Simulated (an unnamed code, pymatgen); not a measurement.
## From a powder pattern to the unit cell

A single-phase powder gives the lines below with X-rays of λ = 0.7749 Å. Its formula is KAg.

The pattern is calculated, not measured: kinematic powder X-ray diffraction, neutral independent atoms without anomalous dispersion, Lorentz-polarisation factor of an unpolarised beam without monochromator (pymatgen; isotropic B of 0.76 Å² (Ag) and 1.21 Å² (K)). Listed are the 25 strongest lines between 2° and 45°.

2θ in degrees (relative intensity): 10.863 (27), 11.293 (12), 15.386 (53), 15.694 (100), 19.126 (13), 21.825 (19), 22.698 (8.4), 24.439 (6.6), 24.638 (6.4), 25.226 (6.0), 26.996 (38), 27.537 (18), 31.058 (5.7), 31.693 (11), 33.146 (2.5), 33.597 (4.7), 34.834 (7.4), 34.979 (7.3), 36.116 (6.4), 36.732 (3.4), 37.824 (1.5), 38.813 (4.8), 41.610 (7.3), 41.982 (7.0), 42.596 (6.6)

**Task.** Index the lines, give the cell and say what the absences tell of the space group.

The lines index on tetragonal axes, where 1/d² = (h² + k²)/a² + l²/c². Least squares over the listed lines gives 1/a² = 0.059685 and 1/c² = 0.064490 Å⁻².

```
2θ (°)  1/d² obs  hkl  1/d² calc
10.863   0.05968  100    0.05968
11.293   0.06449  001    0.06449
15.386   0.11937  110    0.11937
15.694   0.12417  101    0.12417
19.126   0.18385  111    0.18386
21.825   0.23873  200    0.23874
22.698   0.25796  002    0.25796
24.439   0.29843  210    0.29842
24.638   0.30323  201    0.30323
25.226   0.31764  102    0.31764
26.996   0.36292  211    0.36291
27.537   0.37733  112    0.37733
31.058   0.47747  220    0.47748
31.693   0.49669  202    0.49670
33.146   0.54198  221    0.54197
33.597   0.55640  212    0.55638
34.834   0.59683  310    0.59685
34.979   0.60165  301    0.60165
36.116   0.64008  103    0.64009
36.732   0.66134  311    0.66134
37.824   0.69979  113    0.69978
38.813   0.73544  222    0.73544
41.610   0.84040  321    0.84039
41.982   0.85481  312    0.85481
42.596   0.87883  213    0.87883
```

Cell: a = 4.0932 Å, c = 3.9378 Å; volume 66.0 Å³.

In the true structure no condition holds for general hkl: the lattice is primitive. The space group sets no further condition on zones or rows. Absences alone leave P4, P-4, P4/m, P422, P4mm, P-42m, P-4m2 and P4/mmm; intensities must choose among them.

In the model, 1 formula unit of KAg fills the cell, 33.0 Å³ a site, density 3.70 g/cm³.

The pattern was computed from this structure, KAg, P4/mmm (no. 123):

| site | atom | x | y | z |
| --- | --- | --- | --- | --- |
| 1a | Ag | 0 | 0 | 0 |
| 1d | K | 1/2 | 1/2 | 1/2 |

A made-up structure: cell and coordinates come from a r2SCAN relaxation of a made-up starting structure.

Measured cost of the runs behind these results (KAg), all on 4 threads of Arm Neoverse N1, shared host:

| program | run | level | atoms | k-mesh | cutoff | wall time |
| --- | --- | --- | --- | --- | --- | --- |
| pymatgen | X-ray powder pattern | – | – | – | – | 2.3 s |
| unnamed code | cell relaxation | r2SCAN | 2 | 7×7×5 | 500 eV | 25 s |

[Logs are printed without paths, hosts, clocks, repeated set-up lines and the standing remarks that a program may print on its own settings, such as how far it seeks lower states.]

[A formula made up here can match a known compound.]
